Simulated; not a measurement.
# Simulated STM of Ni monolayer on Cu(100), started ferromagnetic, part 2 of 2

What would an STM show on Ni monolayer on Cu(100), started ferromagnetic at several biases?

Plane-wave DFT, PBE, built-in PAW (the session's first sound run).

So far, work function, upper face (eV): step 2 (relaxing the slab) 4.89.

**3. Images and spectra (continued)**

Projected DOS per atom over height of the atomic layer and energy from the Fermi level. Layers: Cu2 Cu2 Cu2 Cu2 Ni2 from below.

Ten even steps from '0' (0.06 states/eV) to '9' (5.41 states/eV), each cell a mean:
```
00000
00000
00000
00000
00000
00000
00000
00000
00000
00003
00006
00019
10127
96545
95643
85551
56861
35561
24350
25451
02220
01110
```
Columns: height of the atomic layer (Å) from 8.5 to 15.7; rows upwards: energy from the Fermi level (eV) from -4.97 to 3.92.

Spin density in the ca plane at fractional y = 0.000, with atoms of Cu and Ni within 0.2 Å of it.

Values in units of 1e-1 e/Å³, 5 rows by 16 columns, each cell a mean:
```
0.0 0.0 0.0 0.0 0.0 0.0 0.0 0.0 1.8 2.3 0.0 0.0 0.0 0.0 0.0 0.0
0.0 0.0 0.0 0.0 0.0 0.0 0.0 0.1 0.0 0.0 0.0 0.0 0.0 0.0 0.0 0.0
0.0 0.0 0.0 0.0 0.0 0.0 0.0 0.4 0.0 0.0 0.0 0.0 0.0 0.0 0.0 0.0
0.0 0.0 0.0 0.0 0.0 0.0 0.0 0.0 0.1 0.1 0.0 0.0 0.0 0.0 0.0 0.0
0.0 0.0 0.0 0.0 0.0 0.0 0.0 0.0 3.0 3.8 0.0 0.0 0.0 0.0 0.0 0.0
```
Columns run along c (16.0 Å, from fractional 0.28 to 0.95 of the cell), rows up along a (3.6 Å). Atoms in or near the plane, at fractional coordinates: Cu at (0.35, 0.00), Cu at (0.43, 0.50), Cu at (0.50, 0.00), Cu at (0.58, 0.50), Ni at (0.65, 0.00).

Band density in the ca plane at fractional y = 0.000, with atoms of Cu and Ni within 0.2 Å of it.

Ten steps, logarithmic in the rise over the least value, from '0' (0.0 Å⁻³) to '9' (1.7 Å⁻³), each cell a mean:
```
00002200000000220000002688410000000000000000
00000000000000000000001343210000000000000000
00000000000000000001100011000000000000000000
00000000022000000013410000000000000000000000
00000000133100000014520000000000000000000000
00000000011000000012210000000000000000000000
00000000000000000000000122100000000000000000
00001100000000110000001466310000000000000000
00013300000001331000002799520000000000000000
```
Columns run along c (16.0 Å, from fractional 0.28 to 0.95 of the cell), rows up along a (3.6 Å). Atoms in or near the plane, at fractional coordinates: Cu at (0.35, 0.00), Cu at (0.43, 0.50), Cu at (0.50, 0.00), Cu at (0.58, 0.50), Ni at (0.65, 0.00).

Band density in the ca plane at fractional y = 0.000, with atoms of Cu and Ni within 0.2 Å of it.

Values in Å⁻³, 5 rows by 16 columns, each cell a mean:
```
0.0 0.1 0.0 0.0 0.0 0.1 0.0 0.0 0.9 1.1 0.0 0.0 0.0 0.0 0.0 0.0
0.0 0.0 0.0 0.0 0.0 0.0 0.0 0.1 0.0 0.0 0.0 0.0 0.0 0.0 0.0 0.0
0.0 0.0 0.0 0.2 0.0 0.0 0.1 0.5 0.0 0.0 0.0 0.0 0.0 0.0 0.0 0.0
0.0 0.0 0.0 0.0 0.0 0.0 0.0 0.0 0.1 0.1 0.0 0.0 0.0 0.0 0.0 0.0
0.0 0.1 0.0 0.0 0.0 0.2 0.0 0.0 1.7 2.0 0.0 0.0 0.0 0.0 0.0 0.0
```
Columns run along c (16.0 Å, from fractional 0.28 to 0.95 of the cell), rows up along a (3.6 Å). Atoms in or near the plane, at fractional coordinates: Cu at (0.35, 0.00), Cu at (0.43, 0.50), Cu at (0.50, 0.00), Cu at (0.58, 0.50), Ni at (0.65, 0.00).

By hand: a state at energy E under a flat barrier decays with κ = 0.512 √(barrier in eV) Å⁻¹. For the window at +0.2 V the mean barrier is 4.90 − (+0.10) = 4.80 eV, so κ = 1.12 Å⁻¹ for states at the zone centre; the fit gives 1.18 Å⁻¹. It is larger, as for states with momentum along the surface, which decay faster.

Over the biases and setpoints the corrugation runs from 0.010 to 0.24 Å.

**4. A changed input**

A run with a changed input: it repeats the earlier run that gave the images with kpoints.mp_grid.grid from [16, 16, 1] to [4, 4, 1]; its output block differs too.

File input.yaml:

```yaml
crystal:
  lattice:
    - [3.61, 0.0, 0.0]
    - [0.0, 3.61, 0.0]
    - [0.0, 0.0, 24.1543636364]
  atoms:
    - { symbol: Cu, position: [0.0, 0.0, 0.3519032887] }
    - { symbol: Cu, position: [0.5, 0.5, 0.3519032887] }
    - { symbol: Cu, position: [0.0, 0.5, 0.4266309871] }
    - { symbol: Cu, position: [0.5, 0.0, 0.4266309871] }
    - { symbol: Cu, position: [0.0, 0.0, 0.5024058664] }
    - { symbol: Cu, position: [0.5, 0.5, 0.5024058664] }
    - { symbol: Cu, position: [0.0, 0.5, 0.5785099751] }
    - { symbol: Cu, position: [0.5, 0.0, 0.5785099751] }
    - { symbol: Ni, position: [0.0, 0.0, 0.6500126375], spin: 3.0 }
    - { symbol: Ni, position: [0.5, 0.5, 0.6500126375], spin: 3.0 }
magnetization:
  spin_polarized: true
kpoints:
  mp_grid: { grid: [4, 4, 1] }
hamiltonian:
  xc: pbe
scf:
  occupations: { method: fermi_dirac, width: 0.05 }
  convergence: { dr2_threshold: 1.0e-09 }
  n_extra_bands: 22
efield:
  axis: 3
  dipole_correction: true
  ramp_position: 0.97
  ramp_width: 0.06
output:
  band_densities: [{ e_range: [-0.7, 0] }, { e_range: [0, 0.7] }]
  write_potential: true
  write_density: true
  volumetric_format: npy
```

Command:

```console
$ dft run input.yaml --threads 4 --pin off --max-ram 6144MiB --backend cpu --events-out ev --progress --plain --runs-dir out
```

The job ended after 15 s (4 threads of Intel Xeon 6975P-C (Granite Rapids), shared host; peak memory 1.2 GiB).

| quantity | this run | earlier run | difference |
| --- | --- | --- | --- |
| work function, upper face (eV) | 4.893 | 4.899 | -0.0061 |
| work function, lower face (eV) | 4.636 | 4.529 | 0.11 |
| dipole along the normal (e·Å) | -0.01850 | -0.02666 | 0.0082 |
| total moment (μB) | 1.755 | 1.085 | 0.67 |
| decay constant at -0.7 V (Å⁻¹) | 1.244 | 1.239 | 0.0047 |
| corrugation at -0.7 V, setpoint from 2.5 Å (Å) | 0.2120 | 0.2426 | -0.031 |
| corrugation at -0.7 V, setpoint from 2.5 Å, polarised tip (Å) | 0.1837 | 0.2359 | -0.052 |
| decay constant at +0.7 V (Å⁻¹) | 1.115 | 1.113 | 0.0019 |
| corrugation at +0.7 V, setpoint from 2.5 Å (Å) | 0.03021 | 0.08932 | -0.059 |

What moves beyond 0.01 in its unit (for the dipole 0.5 % and 5e-5 e·Å, for corrugations under 0.1 Å a tenth of their size): dipole along the normal (+0.00816 e·Å), total moment (+0.67 μB), work function, lower face (+0.107 eV), corrugation at +0.7 V, setpoint from 2.5 Å (-0.0591 Å) and corrugation at -0.7 V, setpoint from 2.5 Å, polarised tip (-0.0521 Å), among others.

The change shows in the results, which are not taken further.

**5. A changed input: efield.ramp_width = 0.04**

Another changed input: it repeats the earlier run that gave the images with efield.ramp_width from 0.06 to 0.04; its output block differs too.

Edit input.yaml of step 4 so:

```diff
@@ -19,3 +19,3 @@
 kpoints:
-  mp_grid: { grid: [4, 4, 1] }
+  mp_grid: { grid: [16, 16, 1] }
 hamiltonian:
@@ -30,3 +30,3 @@
   ramp_position: 0.97
-  ramp_width: 0.06
+  ramp_width: 0.04
 output:
```

Run time: 1.8 min. Hardware: 4 threads; peak memory 3.3 GiB.

This step gave:

- dipole along the normal: -0.02664 e·Å
- step between the vacuum levels: 0.3699 eV

Tip height over the top atom over a1 and a2. Constant current at the density 8.467e-04 e/Å^3, sample bias -0.7 V.

Ten even steps from '0' (2.36 Å) to '9' (2.60 Å):
```
9998875432100001234578899
9998765432110011234567899
8887765433211112334567788
8877665443322223344566778
7766655444444444444556667
5555555555555555555555555
4444445555666666555544444
3333445566777777665544333
2223345567788887765543322
1112345677889988776543211
0011245678899998876542110
0001245678999999876542100
0001245678999999876542100
0011245678899998876542110
1112345677889988776543211
2223345567788887765543322
3333445566777777665544333
4444445555666666555544444
5555555555555555555555555
7766655444444444444556667
8877665443322223344566778
8887765433211112334567788
9998765432110011234567899
9998875432100001234578899
9998875432100001234578899
```
Columns: a1 from 0 to 0.96; rows upwards: a2 from 0 to 0.96.

Tip height over the top atom over a1 and a2. Constant current at the density 7.248e-04 e/Å^3, sample bias -0.7 V, tip polarisation 0.4 along the up spin.

Ten even steps from '0' (2.37 Å) to '9' (2.60 Å):
```
9998765432100001234567899
9998765432110011234567899
8887765432211112234567788
8777665433322223334566777
7666655444433334444556666
5555554445555555544455555
4444444555666666555444444
3333344566777777665443333
2222345567788887765543222
1112345677889988776543211
0011235678899998876532110
0001235678999999876532100
0001235678999999876532100
0011235678899998876532110
1112345677889988776543211
2222345567788887765543222
3333344566777777665443333
4444444555666666555444444
5555554445555555544455555
7666655444433334444556666
8777665433322223334566777
8887765432211112234567788
9998765432110011234567899
9998765432100001234567899
9998875432100001234578899
```
Columns: a1 from 0 to 0.96; rows upwards: a2 from 0 to 0.96.

Tip height over the top atom over a1 and a2. Constant current at the density 6.853e-04 e/Å^3, sample bias +0.7 V.

Values in Å, 12 rows by 16 columns, each cell a mean:
```
2.538 2.535 2.525 2.512 2.497 2.481 2.468 2.459 2.457 2.462 2.472 2.486 2.502 2.517 2.529 2.536
2.525 2.523 2.517 2.507 2.497 2.487 2.479 2.473 2.472 2.475 2.481 2.491 2.501 2.511 2.520 2.524
2.505 2.504 2.503 2.500 2.498 2.496 2.495 2.494 2.494 2.494 2.495 2.497 2.499 2.501 2.503 2.505
2.483 2.484 2.488 2.493 2.500 2.506 2.512 2.515 2.516 2.514 2.510 2.504 2.497 2.491 2.486 2.483
2.464 2.467 2.476 2.488 2.501 2.515 2.525 2.531 2.533 2.529 2.522 2.510 2.497 2.484 2.472 2.466
2.454 2.459 2.471 2.486 2.503 2.519 2.531 2.539 2.540 2.536 2.527 2.513 2.497 2.480 2.465 2.457
2.457 2.462 2.472 2.487 2.502 2.517 2.529 2.537 2.538 2.534 2.525 2.512 2.497 2.481 2.468 2.459
2.472 2.475 2.481 2.490 2.501 2.511 2.519 2.524 2.525 2.523 2.517 2.507 2.497 2.487 2.478 2.474
2.493 2.494 2.495 2.497 2.499 2.501 2.504 2.505 2.506 2.505 2.503 2.500 2.498 2.496 2.494 2.494
2.516 2.514 2.510 2.504 2.497 2.491 2.487 2.484 2.483 2.485 2.488 2.494 2.500 2.506 2.512 2.515
2.533 2.530 2.521 2.510 2.497 2.483 2.473 2.465 2.464 2.468 2.476 2.488 2.502 2.514 2.525 2.531
2.541 2.537 2.527 2.513 2.497 2.479 2.466 2.456 2.454 2.459 2.470 2.486 2.503 2.518 2.531 2.539
```
Columns: a1 from 0 to 0.96; rows upwards: a2 from 0 to 0.96.

Tip height over the top atom over a1 and a2. Constant current at the density 6.655e-04 e/Å^3, sample bias +0.7 V, tip polarisation 0.4 along the up spin.

Values in Å, 12 rows by 16 columns, each cell a mean:
```
2.536 2.533 2.524 2.512 2.497 2.482 2.470 2.462 2.459 2.464 2.473 2.487 2.502 2.516 2.528 2.534
2.524 2.522 2.516 2.507 2.497 2.487 2.480 2.475 2.474 2.477 2.482 2.491 2.501 2.510 2.519 2.523
2.505 2.504 2.503 2.500 2.498 2.496 2.495 2.494 2.494 2.494 2.495 2.497 2.499 2.501 2.503 2.505
2.484 2.485 2.489 2.494 2.500 2.506 2.511 2.514 2.515 2.513 2.510 2.504 2.498 2.492 2.487 2.484
2.466 2.469 2.478 2.489 2.501 2.514 2.524 2.530 2.531 2.528 2.521 2.510 2.497 2.485 2.474 2.468
2.457 2.461 2.472 2.487 2.503 2.518 2.530 2.537 2.539 2.535 2.526 2.512 2.497 2.482 2.467 2.459
2.460 2.464 2.474 2.487 2.502 2.517 2.528 2.535 2.537 2.533 2.524 2.511 2.497 2.483 2.470 2.462
2.474 2.476 2.482 2.491 2.501 2.511 2.518 2.523 2.524 2.522 2.516 2.507 2.497 2.488 2.479 2.475
2.494 2.494 2.495 2.497 2.499 2.501 2.503 2.505 2.505 2.505 2.503 2.501 2.498 2.496 2.495 2.494
2.515 2.513 2.509 2.504 2.498 2.492 2.488 2.485 2.484 2.485 2.489 2.494 2.500 2.506 2.511 2.514
2.531 2.528 2.520 2.510 2.497 2.484 2.474 2.467 2.466 2.470 2.477 2.489 2.502 2.514 2.524 2.530
2.539 2.535 2.526 2.513 2.497 2.481 2.468 2.458 2.456 2.461 2.472 2.487 2.502 2.517 2.530 2.537
```
Columns: a1 from 0 to 0.96; rows upwards: a2 from 0 to 0.96.

| quantity | this run | earlier run | difference |
| --- | --- | --- | --- |
| work function, upper face (eV) | 4.899 | 4.899 | -1.3e-4 |
| work function, lower face (eV) | 4.529 | 4.529 | 1.5e-4 |
| dipole along the normal (e·Å) | -0.02664 | -0.02666 | 2.2e-5 |
| total moment (μB) | 1.085 | 1.085 | -3.3e-7 |
| decay constant at -0.7 V (Å⁻¹) | 1.239 | 1.239 | -6.9e-6 |
| corrugation at -0.7 V, setpoint from 2.5 Å (Å) | 0.2426 | 0.2426 | 2.8e-7 |
| corrugation at -0.7 V, setpoint from 2.5 Å, polarised tip (Å) | 0.2359 | 0.2359 | 2.8e-7 |
| decay constant at +0.7 V (Å⁻¹) | 1.113 | 1.113 | -9.1e-6 |
| corrugation at +0.7 V, setpoint from 2.5 Å (Å) | 0.08932 | 0.08932 | -2.1e-8 |

Nothing in the table moves by 0.01 in its unit (for the dipole 0.5 % and 5e-5 e·Å).

**6. Summary of results**

| Quantity | Value |
| --- | --- |
| work function | 4.90 eV |
| filled states, sample bias -0.2 V, setpoint the mean density at 2.5 Å | corrugation 0.21 Å, highest over Ni |
| filled states, sample bias -0.2 V, setpoint the mean density at 4 Å | corrugation 0.039 Å, highest over Ni |
| filled states, sample bias -0.7 V, setpoint the mean density at 2.5 Å | corrugation 0.24 Å, highest over Ni |
| filled states, sample bias -0.7 V, setpoint the mean density at 4 Å | corrugation 0.043 Å, highest over Ni |
| filled states, sample bias -1.5 V, setpoint the mean density at 2.5 Å | corrugation 0.11 Å, highest over Ni |
| filled states, sample bias -1.5 V, setpoint the mean density at 4 Å | corrugation 0.017 Å, highest over Ni |
| empty states, sample bias +0.2 V, setpoint the mean density at 2.5 Å | corrugation 0.13 Å, highest over Ni |
| empty states, sample bias +0.2 V, setpoint the mean density at 4 Å | corrugation 0.018 Å, highest over Ni |
| empty states, sample bias +0.7 V, setpoint the mean density at 2.5 Å | corrugation 0.089 Å, highest over Ni |
| empty states, sample bias +0.7 V, setpoint the mean density at 4 Å | corrugation 0.010 Å, highest over Ni |
| empty states, sample bias +1.5 V, setpoint the mean density at 2.5 Å | corrugation 0.099 Å, highest over Ni |
| empty states, sample bias +1.5 V, setpoint the mean density at 4 Å | corrugation 0.014 Å, highest over Ni |

**Reading.** The bright spots lie over Ni in the filled states and over Ni in the empty states, with corrugations from 0.010 to 0.24 Å. Between 3 and 5 Å the density falls as exp(−2κz) with κ from 1.07 to 1.27 Å⁻¹, so the current drops by a factor of 8.5 to 13 per ångström. A spin-polarised tip changes the corrugation; over all biases run the largest change is from 0.21 to 0.17 Å. The Tersoff-Hamann model takes an s-wave tip and leaves out forces between tip and sample. Images nearer than 3 Å are at the edge of what it can describe. The in-plane cell was held at the value typed in, not relaxed. The magnetic order is the one reached from the typed start; other orders were not compared.

[Logs are printed without paths, hosts, clocks, repeated set-up lines and the standing remarks that a program may print on its own settings, such as how far it seeks lower states.]

[Hosts, paths, dates, database ids (printed as entryN), source tags and the programs' standing remarks are cut or masked in the printed files.]
